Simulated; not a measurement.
# Barriers and T(E) in SiC/Be2C/TaC, part 4 of 5

Is SiC/Be2C/TaC a contact for electrons or for holes? The semiconductor is SiC zinc blende(111), undoped, with its far face capped by hydrogen, and the metal is TaC rock salt(111), with Be2C fluorite(111) between them (whole trilayers). After relaxation the nearest pair at the metal is C–Be at 2.22 Å, at a slant. The common net has a side of 3.097 Å, which strains the semiconductor by +0.0 %, the layer between by +1.1 % and the metal by -2.2 %, against typed lattice constants near PBE's. The first steps treat the bulk crystals alone.

PBE DFT, plane waves, PAW files (the session's first sound run).

So far. Step 4 (Relaxing the interfaces): The largest force component on a free atom ends at 0.033 eV/Å. The work functions of the outer faces are 3.08 and 6.98 eV. Step 5 (The contact's transmission, atomic planes in the …): The semiconductor's channels close between -0.90 and +0.55 eV. In the worse lead the potential repeats within 72 meV, which the program flags as too much for a lead, so the metal lead, which has this step, is on the short side.

**6. The contact's transmission, atomic planes in the barrier 9, gap between the electrodes 10.27 Å**

Level of this step: PBE DFT, plane waves, PAW files; ballistic transmission by layer matching between semi-infinite leads.

System of this step: SiC/Be2C/TaC. The cell holds 37 atoms: 17 C, 7 Si, 6 Be, 6 Ta and 1 H. Cell: a = 3.097 Å, b = 3.097 Å, c = 56.783 Å, α = 90.0°, β = 90.0°, γ = 120.0°. Regions: left electrode, 14 atoms (7 C and 7 Si); barrier, 9 atoms (6 Be and 3 C); right electrode, 13 atoms (7 C and 6 Ta). Vacuum lies along c.

A thicker layer between them.

File input.yaml:

```yaml
crystal:
  lattice:
    - [3.097, 0.0, 0.0]
    - [-1.5485, 2.6820806755, 0.0]
    - [0.0, 0.0, 56.7828736747]
  atoms:
    - { symbol: C, position: [0.66666667, 0.33333333, 0.1426486452] }
    - { symbol: Si, position: [0.0, 0.0, 0.1537806872] }
    - { symbol: C, position: [0.0, 0.0, 0.1871809534] }
    - { symbol: Si, position: [0.33333333, 0.66666667, 0.1983129954] }
    - { symbol: C, position: [0.33333333, 0.66666667, 0.2317132616] }
    - { symbol: Si, position: [0.66666667, 0.33333333, 0.2428453036] }
    - { symbol: C, position: [0.66666667, 0.33333333, 0.2762455698] }
    - { symbol: Si, position: [0.0, 0.0, 0.2873776118] }
    - { symbol: C, position: [0.0, 0.0, 0.320777878] }
    - { symbol: Si, position: [0.33333333, 0.66666667, 0.33190992] }
    - { symbol: C, position: [0.33333333, 0.66666667, 0.3653101862] }
    - { symbol: Si, position: [0.66666667, 0.33333333, 0.3764422282] }
    - { symbol: C, position: [0.66666667, 0.33333333, 0.409989071] }
    - { symbol: Si, position: [0.0, 0.0, 0.42093433] }
    - { symbol: Be, position: [0.33333333, 0.66666667, 0.4627390274] }
    - { symbol: C, position: [0.66666667, 0.33333333, 0.4726324392] }
    - { symbol: Be, position: [0.0, 0.0, 0.4830960078] }
    - { symbol: Be, position: [0.66666667, 0.33333333, 0.5067858149] }
    - { symbol: C, position: [0.0, 0.0, 0.5165464512] }
    - { symbol: Be, position: [0.33333333, 0.66666667, 0.528545585] }
    - { symbol: Be, position: [0.0, 0.0, 0.5528145816] }
    - { symbol: C, position: [0.33333333, 0.66666667, 0.5602061798] }
    - { symbol: Be, position: [0.66666667, 0.33333333, 0.5786472083] }
    - { symbol: C, position: [0.0, 0.0, 0.6018337246] }
    - { symbol: Ta, position: [0.33333333, 0.66666667, 0.6219648939] }
    - { symbol: C, position: [0.66666667, 0.33333333, 0.645600775] }
    - { symbol: Ta, position: [0.0, 0.0, 0.6687130368] }
    - { symbol: C, position: [0.33333333, 0.66666667, 0.6918252986] }
    - { symbol: Ta, position: [0.66666667, 0.33333333, 0.7149375604] }
    - { symbol: C, position: [0.0, 0.0, 0.7380498222] }
    - { symbol: Ta, position: [0.33333333, 0.66666667, 0.761162084] }
    - { symbol: C, position: [0.66666667, 0.33333333, 0.7842743458] }
    - { symbol: Ta, position: [0.0, 0.0, 0.8073866076] }
    - { symbol: C, position: [0.33333333, 0.66666667, 0.8304988694] }
    - { symbol: Ta, position: [0.66666667, 0.33333333, 0.8536111312] }
    - { symbol: C, position: [0.0, 0.0, 0.876723393] }
    - { symbol: H, position: [0.66666667, 0.33333333, 0.123276607] }
kpoints:
  mp_grid: { grid: [12, 12, 1] }
scf:
  occupations: { method: fermi_dirac, width: 0.1 }
  max_iter: 150
hamiltonian:
  xc: pbe
efield:
  axis: 3
  dipole_correction: true
output:
  transmission:
    kmesh: [18, 18]
    e_range: [-2.5, 2.5]
    de: 0.05
    leads: [[5, 7], [29, 31]]
  dos: { projected: true, e_range: [-6, 5], de: 0.05 }
  write_potential: true
  write_density: true
  volumetric_format: npy
```

Run with:

```sh
$ dft run input.yaml --threads 4 --pin off --max-ram 16384MiB --backend cpu --events-out ev --progress --plain --runs-dir out
```

Numbers of over 12 decimals in the logs are rounded to 6 here.

The log of the run:

```text
[...]
Crystal: 37 atoms, lattice volume = 471.661 Å³
Basis set: ecut = 420 eV, 9177 PW (Γ)
Bands: 131, of which v1, the nominal top of the filled ones, is band 94 counted from 1 (93 counted from 0)
Symmetry: 6 space group operations
[...]
k-points: 19 of 144 (time reversal used)
[...]
SCF iter   1: F=—  HF=-68887.141507 eV  |F-HF|=—  |Δ(HF+E_count)|=         —  Δρ=1.06e-2  dr2=1.18e2  ethr=1.77e-3  p=-0.241 e·Å  D=-9.26e-2 V/Å  ΔV_dip=5.26 eV  dr2_dipole=9.06e1  V_vac-E_F(+/−)=6.44/1.13 eV  ⟨swp⟩=9.0  Hψ=14439  notcnv=0  defer=154
[...]
SCF iter  15: F=-68886.146157 eV  HF=-68886.146157 eV  |F-HF|=6.98e-8  |Δ(HF+E_count)|=  2.04e-10  Δρ=2.66e-6  dr2=9.67e-8  ethr=5.35e-11  p=-0.154 e·Å  D=-5.91e-2 V/Å  ΔV_dip=3.36 eV  dr2_dipole=1.07e-9  V_vac-E_F(+/−)=6.66/3.31 eV  ⟨swp⟩=21.1  Hψ=14643  notcnv=0
[...]
SCF 1 converged in 15 iterations: F = -68886.146157 eV  dr2 = 9.67e-8
[...]
transmission: 174 of 1702 steps passed
transmission: 342 of 1702 steps passed
[...]
transmission: 1702 of 1702 steps passed
[...]
SCF converged after 15 iterations
Free energy (F): -68886.146157 eV
[...]
Internal energy: -68885.874147 eV  (E = F + TS)
E sigma→0 (E₀):  -68886.010152 eV
Entropy (-TS):   -0.272010 eV (-7.352 meV/atom)
Fermi energy:    8.760524 eV
Dipole field:    D = -0.059078 V/Å  (p = -0.153991 e·Å, saw-weighted, corrected)
Work function:   Φ+ = 6.6607 eV   Φ− = 3.3066 eV
[...]
--- Band table (eV; the first three rows and the last of 19) ---
  k-point 0: bands = [... 90 lower, 8.6738, 8.6738, 9.0206, 9.2045, 9.2045, 9.4265, 9.4265, 9.5395, ... 33 higher]
  k-point 1: bands = [... 90 lower, 8.6736, 8.8438, 9.0479, 9.3149, 9.3183, 9.4058, 9.6379, 9.7019, ... 33 higher]
  k-point 2: bands = [... 90 lower, 8.2169, 8.5904, 8.7070, 8.9261, 9.0259, 9.5189, 9.6203, 9.8020, ... 33 higher]
  k-point 18: bands = [... 90 lower, 8.0917, 8.2662, 8.7444, 9.8365, 9.8415, 9.8742, 10.1918, 10.4416, ... 33 higher]
--- Transmission ---
  basis      : 73 plane waves across, 46 finite elements along
  points     : 37, standing for a mesh of 18 x 18
[...]
channels       : 0.000000e0 a spin
[...]
slowest decay  : 0.1742 /Å at (0.5000, 0.0000)
[...]
channels       : 1.203704e0 a spin
[...]
slowest decay  : 0.3066 /Å at (0.3333, 0.3333)
  junction   : crystal 0 to crystal 1, 16.95 to 40.72 Å
    transmission   : 0.000000e0 a spin
[...]
```

Elapsed: 3.4 min, on 4 threads of Arm Neoverse V1, shared host; peak memory 2.3 GiB.

Numbers from this step:

| Item | Value |
| --- | --- |
| free energy | -68886.1462 eV |
| Fermi energy | 8.761 eV |
| potential step in the lower lead | 13.2 meV |
| potential step in the upper lead | 71.4 meV |

One spin. Table of transmission, zone mean by energy, zero at the Fermi level:

```
energy (eV)  transmission, zone mean
     -2.400                   0.0853
     -2.350                    0.107
     -2.200                   0.0849
     -2.000                    0.101
     -1.850                    0.144
     -1.800                    0.135
     -1.700                    0.140
     -1.600                   0.0690
     -1.400                   0.0361
     -1.200                   0.0201
     -1.000                  0.00739
     -0.800                        0
     -0.600                        0
     -0.400                        0
     -0.200                        0
      0.000                        0
      0.200                        0
      0.400                        0
      0.600                   1.0e-4
      0.800                   3.6e-4
      1.000                   5.2e-4
      1.200                   6.9e-4
      1.400                   8.5e-4
      1.600                  0.00116
      1.800                  0.00172
      2.000                  0.00164
      2.200                  0.00256
      2.400                  0.00401
```

One spin. Open channels, zone mean against energy, zero at the Fermi level:

```
energy (eV)  lower lead  upper lead
     -2.400        1.50       0.407
     -2.200        1.35       0.333
     -2.000        1.13       0.333
     -1.800       0.861       0.361
     -1.600       0.620       0.552
     -1.400       0.435       0.664
     -1.200       0.287       0.830
     -1.000       0.120       0.861
     -0.800           0       0.972
     -0.600           0        1.02
     -0.400           0        1.06
     -0.200           0        1.13
      0.000           0        1.20
      0.200           0        1.30
      0.400           0        1.37
      0.600      0.0278        1.43
      0.800      0.0648        1.45
      1.000       0.120        1.65
      1.200       0.176        1.78
      1.400       0.213        1.80
      1.600       0.306        1.64
      1.800       0.343        1.88
      2.000       0.361        2.10
      2.200       0.472        2.14
      2.400       0.528        2.27
```

Projected DOS an atom over height of the atomic layer and energy from the Fermi level. Layers: H C Si C Si C Si C Si C Si C Si C Si Be C Be Be C Be BeC Be C Ta C Ta C Ta C Ta C Ta C Ta C; projections on atoms miss part of the total, and the computed bands can run out at the top of the range; a column is the mean of 3 neighbouring layers, the last of those left over.

Ten even steps from '0' (0.00 states/eV) to '9' (1.59 states/eV), each cell a mean:
```
112110004124
111110007353
112110006462
100010004352
001010005363
000010004342
000000003232
000000002231
000000002121
000010011122
000020132114
000000032113
010101111113
121213121001
242311111112
232321121113
242321112112
133321213222
132321115444
222221128994
211221113652
222221112221
```
Columns: height of the atomic layer (Å) from 7.94 to 48.5 (not evenly spaced); rows upwards: energy from the Fermi level (eV) from -6 to 5.

The semiconductor's channels close between -0.95 and +0.50 eV. In the worse lead the potential repeats within 71 meV, which the program flags as too much for a lead, so the metal lead, which has this step, is on the short side. At one or more of this run's solves the program warned of density in the dipole ramp over its bound, where dipole, forces and levels can be off.

**7. The contact's transmission, atomic planes in the barrier 12, gap between the electrodes 12.89 Å**

System of this step: SiC/Be2C/TaC. The cell holds 40 atoms: 18 C, 7 Si, 8 Be, 6 Ta and 1 H. Cell: a = 3.097 Å, b = 3.097 Å, c = 59.397 Å, α = 90.0°, β = 90.0°, γ = 120.0°. Regions: left electrode, 14 atoms (7 C and 7 Si); barrier, 12 atoms (8 Be and 4 C); right electrode, 13 atoms (7 C and 6 Ta). Vacuum lies along c.

A thicker layer between them.

File input.yaml:

```yaml
crystal:
  lattice:
    - [3.097, 0.0, 0.0]
    - [-1.5485, 2.6820806755, 0.0]
    - [0.0, 0.0, 59.3965193208]
  atoms:
    - { symbol: C, position: [0.66666667, 0.33333333, 0.1363716274] }
    - { symbol: Si, position: [0.0, 0.0, 0.1470138223] }
    - { symbol: C, position: [0.0, 0.0, 0.178944365] }
    - { symbol: Si, position: [0.33333333, 0.66666667, 0.1895865599] }
    - { symbol: C, position: [0.33333333, 0.66666667, 0.2215171026] }
    - { symbol: Si, position: [0.66666667, 0.33333333, 0.2321592975] }
    - { symbol: C, position: [0.66666667, 0.33333333, 0.2640898401] }
    - { symbol: Si, position: [0.0, 0.0, 0.274732035] }
    - { symbol: C, position: [0.0, 0.0, 0.3066625777] }
    - { symbol: Si, position: [0.33333333, 0.66666667, 0.3173047726] }
    - { symbol: C, position: [0.33333333, 0.66666667, 0.3492353153] }
    - { symbol: Si, position: [0.66666667, 0.33333333, 0.3598775102] }
    - { symbol: C, position: [0.66666667, 0.33333333, 0.3919481797] }
    - { symbol: Si, position: [0.0, 0.0, 0.4024118106] }
    - { symbol: Be, position: [0.33333333, 0.66666667, 0.4423769615] }
    - { symbol: C, position: [0.66666667, 0.33333333, 0.45183503] }
    - { symbol: Be, position: [0.0, 0.0, 0.4618381666] }
    - { symbol: Be, position: [0.66666667, 0.33333333, 0.4844855428] }
    - { symbol: C, position: [0.0, 0.0, 0.4938166785] }
    - { symbol: Be, position: [0.33333333, 0.66666667, 0.5052878102] }
    - { symbol: Be, position: [0.0, 0.0, 0.5284888898] }
    - { symbol: C, position: [0.33333333, 0.66666667, 0.5378200254] }
    - { symbol: Be, position: [0.66666667, 0.33333333, 0.5492911572] }
    - { symbol: Be, position: [0.33333333, 0.66666667, 0.5724922367] }
    - { symbol: C, position: [0.66666667, 0.33333333, 0.5795585799] }
    - { symbol: Be, position: [0.0, 0.0, 0.5971881414] }
    - { symbol: C, position: [0.33333333, 0.66666667, 0.6193543734] }
    - { symbol: Ta, position: [0.66666667, 0.33333333, 0.6385997038] }
    - { symbol: C, position: [0.0, 0.0, 0.661195527] }
    - { symbol: Ta, position: [0.33333333, 0.66666667, 0.6832907719] }
    - { symbol: C, position: [0.66666667, 0.33333333, 0.7053860169] }
    - { symbol: Ta, position: [0.0, 0.0, 0.7274812618] }
    - { symbol: C, position: [0.33333333, 0.66666667, 0.7495765067] }
    - { symbol: Ta, position: [0.66666667, 0.33333333, 0.7716717517] }
    - { symbol: C, position: [0.0, 0.0, 0.7937669966] }
    - { symbol: Ta, position: [0.33333333, 0.66666667, 0.8158622415] }
    - { symbol: C, position: [0.66666667, 0.33333333, 0.8379574865] }
    - { symbol: Ta, position: [0.0, 0.0, 0.8600527314] }
    - { symbol: C, position: [0.33333333, 0.66666667, 0.8821479763] }
    - { symbol: H, position: [0.66666667, 0.33333333, 0.1178520237] }
kpoints:
  mp_grid: { grid: [12, 12, 1] }
scf:
  occupations: { method: fermi_dirac, width: 0.1 }
  max_iter: 150
hamiltonian:
  xc: pbe
efield:
  axis: 3
  dipole_correction: true
output:
  transmission:
    kmesh: [18, 18]
    e_range: [-2.5, 2.5]
    de: 0.05
    leads: [[5, 7], [32, 34]]
  dos: { projected: true, e_range: [-6, 5], de: 0.05 }
  write_potential: true
  write_density: true
  volumetric_format: npy
```

The log of the run:

```text
[...]
Crystal: 40 atoms, lattice volume = 493.371 Å³
Basis set: ecut = 420 eV, 9583 PW (Γ)
Bands: 138, of which v1, the nominal top of the filled ones, is band 98 counted from 1 (97 counted from 0)
Symmetry: 6 space group operations
[...]
k-points: 19 of 144 (time reversal used)
[...]
points     : 37, standing for a mesh of 18 x 18
[...]
channels       : 0.000000e0 a spin
[...]
slowest decay  : 0.1702 /Å at (0.5000, 0.0000)
[...]
channels       : 1.203704e0 a spin
[...]
slowest decay  : 0.3065 /Å at (0.3333, 0.3333)
  junction   : crystal 0 to crystal 1, 16.95 to 43.34 Å
    transmission   : 0.000000e0 a spin
[...]
[key lines of the parts left out:]
SCF converged after 16 iterations
Free energy (F): -69323.225667 eV
Fermi energy:    8.763623 eV
Dipole field:    D = -0.056877 V/Å  (p = -0.155077 e·Å, saw-weighted, corrected)
Work function:   Φ+ = 6.6599 eV   Φ− = 3.2819 eV
```

Run time: 3.5 min. Hardware: 4 threads; peak memory 2.5 GiB; 14 min of CPU time.

The semiconductor's channels close between -0.95 and +0.45 eV. In the worse lead the potential repeats within 71 meV, which the program flags as too much for a lead, so the metal lead, which has this step, is on the short side. At one or more of this run's solves the program warned of density in the dipole ramp over its bound, where dipole, forces and levels can be off.

**8. Side by side**

Times are for 4 threads of Arm Neoverse V1, shared host. The series side by side:

```
no.  gap between the electrodes (Å)  potential step in the lower lead (meV)     time  memory (GiB)
  1                            7.66                                      13  3.1 min           2.1
  2                           10.27                                    13.2  3.4 min           2.3
  3                           12.89                                    14.6  3.5 min           2.5
```

The runs together. Transmission, zone mean against energy, zero at the Fermi level:

```
energy (eV)     7.66    10.27    12.89
     -2.400   0.0633   0.0853   0.0656
     -2.300   0.0641   0.0930    0.119
     -2.200   0.0349   0.0849   0.0497
     -2.050   0.0537    0.106   0.0640
     -2.000   0.0429    0.101   0.0613
     -1.850   0.0504    0.144   0.0960
     -1.800   0.0452    0.135   0.0790
     -1.600   0.0674   0.0690    0.120
     -1.550   0.0211   0.0521    0.126
     -1.400   0.0186   0.0361    0.116
     -1.200   0.0243   0.0201   0.0492
     -1.000   0.0113  0.00739  0.00107
     -0.800        0        0        0
     -0.600        0        0        0
     -0.400        0        0        0
     -0.200        0        0        0
      0.000        0        0        0
      0.200        0        0        0
      0.400        0        0        0
      0.600   2.2e-4   1.0e-4   4.1e-5
      0.800  0.00173   3.6e-4   1.4e-4
      1.000  0.00330   5.2e-4   2.7e-4
      1.200  0.00561   6.9e-4   4.3e-4
      1.400  0.00785   8.5e-4   6.1e-4
      1.600   0.0116  0.00116   8.6e-4
      1.800   0.0175  0.00172  0.00125
      2.000   0.0229  0.00164  0.00174
      2.050   0.0275  0.00181  0.00206
      2.200   0.0290  0.00256  0.00195
      2.400   0.0453  0.00401  0.00164
```

(Continued in part 5 of 5.)

[Logs are printed without paths, hosts, clocks, repeated set-up lines and the standing remarks that a program may print on its own settings, such as how far it seeks lower states.]

[Hosts, paths, dates, database ids (printed as entryN), source tags and the programs' standing remarks are cut or masked in the printed files.]
